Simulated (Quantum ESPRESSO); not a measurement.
# 1T-PbI2, 1 layer: a series in biaxial strain, part 2 of 9

What law, if any, do the results for 1T-PbI2, 1 layer follow against biaxial strain?

Quantum ESPRESSO 7.5; plane-wave DFT, PBE, GBRV ultrasoft pseudopotentials.

So far. Step 2 (Relaxing cell and ions of the reference):  The last row is no step: it is a fresh SCF in the final cell with a new plane-wave basis, -0 meV from the row before.

## 3. Relaxing the ions, -4 %

The input, m0.relax.in:

```
&control
  prefix = 'm0.relax'
  outdir = './out'
  pseudo_dir = './pseudo'
  nstep = 40
  forc_conv_thr = 0.0003
  calculation = 'relax'
  tstress = .true.
/
&system
  ibrav = 0
  nat = 3
  ntyp = 2
  ecutwfc = 50
  ecutrho = 250
  occupations = 'smearing'
  smearing = 'fd'
  degauss = 0.002
/
&electrons
  conv_thr = 1e-09
  mixing_beta = 0.4
  electron_maxstep = 120
  mixing_mode = 'plain'
/
&ions
/
ATOMIC_SPECIES
  I   126.9045  i_pbe_v1.uspp.F.UPF
  Pb  207.2000  pb_pbe_v1.uspp.F.UPF
CELL_PARAMETERS angstrom
  4.47883271424000 0.00000000000000 0.00000000000000
  -2.23941635712000 3.87878291040000 0.00000000000000
  0.00000000000000 0.00000000000000 16.78885438200000
ATOMIC_POSITIONS crystal
  I   0.666666666700 0.333333333300 0.389090454900
  Pb  0.000000000000 0.000000000000 0.500000000000
  I   0.333333333300 0.666666666700 0.610909545100
K_POINTS automatic
  6 6 1 0 0 0
```

Run with:

```
$ OMP_NUM_THREADS=1 mpirun -n 4 pw.x -nk 2 -in m0.relax.in > m0.relax.out
```

Log:

```text
[banner, memory and clock lines left out]
Program PWSCF v.7.5 starts
[citation notice left out]

[...]
Message from routine setup:
[...]
bravais-lattice index     =            0
     lattice parameter (alat)  =       8.4638  a.u.
     unit-cell volume          =    1968.2397 (a.u.)^3
     number of atoms/cell      =            3
     number of atomic types    =            2
     number of electrons       =        28.00
     number of Kohn-Sham states=           18
     kinetic-energy cutoff     =      50.0000  Ry
     charge density cutoff     =     250.0000  Ry
     scf convergence threshold =      1.0E-09
     mixing beta               =       0.4000
     number of iterations used =            8  plain     mixing
     energy convergence thresh.=      1.0E-04
     force convergence thresh. =      3.0E-04
     Exchange-correlation= SLA  PW   PBE  PBE
                           (   1   4   3   4   0   0   0)
     nstep                     =           40

[...]
PseudoPot. # 1 for I  read from file:
     ./pseudo/i_pbe_v1.uspp.F.UPF
     Pseudo is Ultrasoft + core correction, Zval =  7.0
     Generated by new atomic code, or converted to UPF format
     Using radial grid of  893 points,  6 beta functions with:
                l(1) =   0
                l(2) =   0
                l(3) =   1
                l(4) =   1
                l(5) =   2
                l(6) =   2
     Q(r) pseudized with  8 coefficients,  rinner =    1.500   1.500   1.500
                                                       1.500   1.500

     PseudoPot. # 2 for Pb read from file:
     ./pseudo/pb_pbe_v1.uspp.F.UPF
     Pseudo is Ultrasoft + core correction, Zval = 14.0
     Generated by new atomic code, or converted to UPF format
     Using radial grid of  899 points,  6 beta functions with:
                l(1) =   0
                l(2) =   0
                l(3) =   1
                l(4) =   1
                l(5) =   2
                l(6) =   2
     Q(r) pseudized with  6 coefficients,  rinner =    1.000   1.000   1.000
                                                       1.000   1.000

     atomic species   valence    mass     pseudopotential
     I                 7.00   126.90450     I ( 1.00)
     Pb               14.00   207.20000     Pb( 1.00)

     12 Sym. Ops., with inversion, found

[...]
number of k points=     7  Fermi-Dirac smearing, width (Ry)=  0.0020
[...]
Dense  grid:   131463 G-vectors     FFT dimensions: (  45,  45, 160)

     Smooth grid:    93785 G-vectors     FFT dimensions: (  40,  40, 144)

     Check: negative core charge=   -0.000002

     Initial potential from superposition of free atoms

     starting charge      27.9974, renormalised to      28.0000

     negative rho (up, down):  1.824E-02 0.000E+00
     Starting wfcs are   17 randomized atomic wfcs +    1 random wfcs

     per-process dynamical memory:    52.7 Mb

     Self-consistent Calculation

     iteration #  1     ecut=    50.00 Ry     beta= 0.40
     Davidson diagonalization with overlap
     ethr =  1.00E-02,  avg # of iterations =  5.0

     Threshold (ethr) on eigenvalues was too large:
     Diagonalizing with lowered threshold

     Davidson diagonalization with overlap
     ethr =  1.86E-04,  avg # of iterations =  5.4

     negative rho (up, down):  1.755E-02 0.000E+00

     total energy              =    -295.59020078 Ry
     estimated scf accuracy    <       0.04954615 Ry

     iteration #  2     ecut=    50.00 Ry     beta= 0.40
[...]
negative rho (up, down):  1.750E-02 0.000E+00

[...]
total energy              =    -295.59994702 Ry
     estimated scf accuracy    <       0.00852546 Ry

     iteration #  3     ecut=    50.00 Ry     beta= 0.40
[...]
negative rho (up, down):  1.735E-02 0.000E+00

[...]
total energy              =    -295.60146991 Ry
     estimated scf accuracy    <       0.00136966 Ry

     iteration #  4     ecut=    50.00 Ry     beta= 0.40
[...]
negative rho (up, down):  1.727E-02 0.000E+00

[...]
total energy              =    -295.60164175 Ry
     estimated scf accuracy    <       0.00020234 Ry

     iteration #  5     ecut=    50.00 Ry     beta= 0.40
[...]
negative rho (up, down):  1.737E-02 0.000E+00

[...]
total energy              =    -295.60169915 Ry
     estimated scf accuracy    <       0.00000755 Ry

     iteration #  6     ecut=    50.00 Ry     beta= 0.40
[...]
negative rho (up, down):  1.749E-02 0.000E+00

[...]
total energy              =    -295.60170404 Ry
     estimated scf accuracy    <       0.00000190 Ry

     iteration #  7     ecut=    50.00 Ry     beta= 0.40
[...]
negative rho (up, down):  1.749E-02 0.000E+00

[...]
total energy              =    -295.60170456 Ry
     estimated scf accuracy    <       0.00000006 Ry

     iteration #  8     ecut=    50.00 Ry     beta= 0.40
[...]
negative rho (up, down):  1.749E-02 0.000E+00

[...]
total energy              =    -295.60170460 Ry
     estimated scf accuracy    <          9.4E-09 Ry

     iteration #  9     ecut=    50.00 Ry     beta= 0.40
[...]
negative rho (up, down):  1.749E-02 0.000E+00

[...]
total energy              =    -295.60170460 Ry
     estimated scf accuracy    <          1.2E-09 Ry

     iteration # 10     ecut=    50.00 Ry     beta= 0.40
[...]
negative rho (up, down):  1.749E-02 0.000E+00

[...]
End of self-consistent calculation

          k = 0.0000 0.0000 0.0000 ( 11831 PWs)   bands (ev):

   -17.8699 -17.8699 -17.8496 -17.8432 -17.8432 -14.0119 -13.4230  -8.5838
    -3.2031  -2.8142  -2.8142  -2.5516  -2.5516  -2.3195   0.6262   1.5975
     1.5975   3.4406

          k = 0.0000 0.1925 0.0000 ( 11795 PWs)   bands (ev):

   -17.8811 -17.8653 -17.8477 -17.8446 -17.8421 -13.8808 -13.3447  -8.6995
    -3.7366  -3.2690  -3.1385  -3.0395  -2.5396  -1.9401   1.1351   1.7360
     1.8526   3.8161

[...]
the Fermi energy is    -0.4212 ev

!    total energy              =    -295.60170460 Ry
     estimated scf accuracy    <          1.1E-10 Ry
     smearing contrib. (-TS)   =       0.00000000 Ry
     internal energy E=F+TS    =    -295.60170460 Ry

     The total energy is F=E-TS. E is the sum of the following terms:
     one-electron contribution =    -465.07161118 Ry
     hartree contribution      =     240.94630722 Ry
     xc contribution           =    -160.20221192 Ry
     ewald contribution        =      88.72581128 Ry

     convergence has been achieved in  10 iterations

     negative rho (up, down):  1.749E-02 0.000E+00

     Forces acting on atoms (cartesian axes, Ry/au):

     atom    1 type  1   force =    -0.00000000    0.00000000   -0.01542000
     atom    2 type  2   force =     0.00000000    0.00000000    0.00000000
     atom    3 type  1   force =    -0.00000000    0.00000000    0.01542000

     Total force =     0.021807     Total SCF correction =     0.000005

     Computing stress (Cartesian axis) and pressure

     negative rho (up, down):  1.749E-02 0.000E+00
          total   stress  (Ry/bohr**3)                   (kbar)     P=        9.73
   0.00007189   0.00000000   0.00000000           10.58        0.00        0.00
   0.00000000   0.00007189   0.00000000            0.00       10.58        0.00
   0.00000000   0.00000000   0.00005472            0.00        0.00        8.05

     BFGS Geometry Optimization
     Energy error            =      4.8E-04 Ry
     Gradient error          =      1.5E-02 Ry/Bohr

     number of scf cycles    =   1
     number of bfgs steps    =   0

     energy             new  =    -295.6017046039 Ry

     new trust radius        =       0.0154199997 bohr
     new conv_thr            =       0.0000000010 Ry

ATOMIC_POSITIONS (crystal)
I                0.6666666667        0.3333333333        0.3886044234
Pb               0.0000000000        0.0000000000        0.5000000000
I                0.3333333333        0.6666666667        0.6113955766

[...]
NEW-OLD atomic charge density approx. for the potential

     Check: negative core charge=   -0.000002

     negative rho (up, down):  1.748E-02 0.000E+00

     per-process dynamical memory:    59.7 Mb

[...]
!    total energy              =    -295.60216040 Ry
[...]
Total force =     0.019988     Total SCF correction =     0.000058
[...]
number of bfgs steps    =   1
[...]
energy             new  =    -295.6021603968 Ry
[...]
WARNING: bfgs curvature condition failed, Theta= 0.873
     new trust radius        =       0.0169619997 bohr
[...]
!    total energy              =    -295.60261602 Ry
[...]
Total force =     0.017998     Total SCF correction =     0.000016
[...]
number of bfgs steps    =   2
[...]
energy             new  =    -295.6026160236 Ry
[...]
new trust radius        =       0.0254429995 bohr
[...]
!    total energy              =    -295.60320999 Ry
[...]
Total force =     0.015021     Total SCF correction =     0.000004
[...]
number of bfgs steps    =   3
[...]
energy             new  =    -295.6032099891 Ry
[...]
new trust radius        =       0.0381644992 bohr
[...]
!    total energy              =    -295.60390131 Ry
[...]
Total force =     0.010607     Total SCF correction =     0.000002
[...]
number of bfgs steps    =   4
[...]
energy             new  =    -295.6039013053 Ry
[...]
new trust radius        =       0.0572467488 bohr
[...]
!    total energy              =    -295.60450049 Ry
[...]
Total force =     0.004250     Total SCF correction =     0.000012
[...]
number of bfgs steps    =   5
[...]
energy             new  =    -295.6045004865 Ry
[...]
new trust radius        =       0.0382730636 bohr
[...]
!    total energy              =    -295.60461888 Ry
[...]
Total force =     0.000143     Total SCF correction =     0.000005
[...]
number of bfgs steps    =   6
[...]
energy             new  =    -295.6046188803 Ry
[...]
new trust radius        =       0.0013305036 bohr
[...]
Self-consistent Calculation

     iteration #  1     ecut=    50.00 Ry     beta= 0.40
     Davidson diagonalization with overlap
     ethr =  1.00E-06,  avg # of iterations =  2.0

     Threshold (ethr) on eigenvalues was too large:
     Diagonalizing with lowered threshold

     Davidson diagonalization with overlap
     ethr =  1.25E-10,  avg # of iterations =  4.7

     negative rho (up, down):  1.729E-02 0.000E+00

     total energy              =    -295.60461899 Ry
     estimated scf accuracy    <       0.00000008 Ry

[...]
iteration #  5     ecut=    50.00 Ry     beta= 0.40
[...]
negative rho (up, down):  1.729E-02 0.000E+00

[...]
End of self-consistent calculation

          k = 0.0000 0.0000 0.0000 ( 11831 PWs)   bands (ev):

   -17.9860 -17.9860 -17.9623 -17.9588 -17.9588 -13.8480 -13.3694  -8.7576
    -3.3033  -2.6765  -2.6765  -2.4502  -2.4502  -2.3284   0.7009   1.5775
     1.5775   3.4481

          k = 0.0000 0.1925 0.0000 ( 11795 PWs)   bands (ev):

   -17.9921 -17.9802 -17.9643 -17.9593 -17.9586 -13.7275 -13.2960  -8.8285
    -3.5859  -3.3113  -2.9987  -2.9662  -2.4671  -1.9925   1.1294   1.6407
     1.7654   3.8196

[...]
the Fermi energy is    -0.3356 ev

!    total energy              =    -295.60461902 Ry
     estimated scf accuracy    <          6.3E-12 Ry
     smearing contrib. (-TS)   =       0.00000000 Ry
     internal energy E=F+TS    =    -295.60461902 Ry

     The total energy is F=E-TS. E is the sum of the following terms:
     one-electron contribution =    -450.90839260 Ry
     hartree contribution      =     233.81621577 Ry
     xc contribution           =    -160.14382063 Ry
     ewald contribution        =      81.63137844 Ry

     convergence has been achieved in   5 iterations

     negative rho (up, down):  1.729E-02 0.000E+00

     Forces acting on atoms (cartesian axes, Ry/au):

     atom    1 type  1   force =     0.00000000   -0.00000000   -0.00000084
     atom    2 type  2   force =     0.00000000    0.00000000    0.00000000
     atom    3 type  1   force =     0.00000000    0.00000000    0.00000084

     Total force =     0.000001     Total SCF correction =     0.000004
     SCF correction compared to forces is large: reduce conv_thr to get better values

     Computing stress (Cartesian axis) and pressure

     negative rho (up, down):  1.729E-02 0.000E+00
          total   stress  (Ry/bohr**3)                   (kbar)     P=        3.31
   0.00003401  -0.00000000   0.00000000            5.00       -0.00        0.00
   0.00000000   0.00003401   0.00000000            0.00        5.00        0.00
   0.00000000   0.00000000  -0.00000045            0.00        0.00       -0.07

     Energy error            =      1.4E-07 Ry
     Gradient error          =      8.4E-07 Ry/Bohr

     bfgs converged in   8 scf cycles and   7 bfgs steps
     (criteria: energy <  1.0E-04 Ry, force <  3.0E-04 Ry/Bohr)

     End of BFGS Geometry Optimization

     Final energy             =    -295.6046190182 Ry

     File ./out/m0.relax.bfgs deleted, as requested
Begin final coordinates

ATOMIC_POSITIONS (crystal)
I                0.6666666667        0.3333333333        0.3830122299
Pb              -0.0000000000        0.0000000000        0.5000000000
I                0.3333333333        0.6666666667        0.6169877701
End final coordinates

[...]
```

Run time: 100 s. Hardware: 4 MPI ranks of Arm Neoverse V1, shared host; peak memory 0.73 GiB; 6.6 min of CPU time.

Relaxation path:

```csv
step,energy less that of the first step (eV),largest force (eV/Å)
1,0.0000,0.3965
2,-0.0062,0.3634
3,-0.0124,0.3272
4,-0.0205,0.2731
5,-0.0299,0.1928
6,-0.0380,0.0773
7,-0.0396,0.0026
8,-0.0397,0.0000
```

The atoms that moved most (Å):

```
atom     dx     dy      dz  length
  I1  0.000  0.000  -0.102   0.102
  I3  0.000  0.000   0.102   0.102
```

Final coordinates:

```
CELL_PARAMETERS angstrom
4.47883 0.00000 0.00000
-2.23942 3.87878 0.00000
0.00000 0.00000 16.78885
ATOMIC_POSITIONS crystal
I 0.66667 0.33333 0.38301
Pb 0.00000 0.00000 0.50000
I 0.33333 0.66667 0.61699
```

The relaxation lowers the energy by 13 meV an atom.

This step gave:

* free energy: -4021.9057 eV
* Fermi energy: -0.3356 eV

[end of part 2 of 9]

[Logs are printed without paths, hosts, clocks, repeated set-up lines and the standing remarks that a program may print on its own settings, such as how far it seeks lower states.]

[Hosts, paths, dates, database ids (printed as entryN), source tags and the programs' standing remarks are cut or masked in the printed files.]

[Maps of the electrostatic potential energy from the unnamed code leave out the sawtooth potential of an applied field or a dipole correction, so their vacuum need not be flat; planar profiles and work functions include it.]
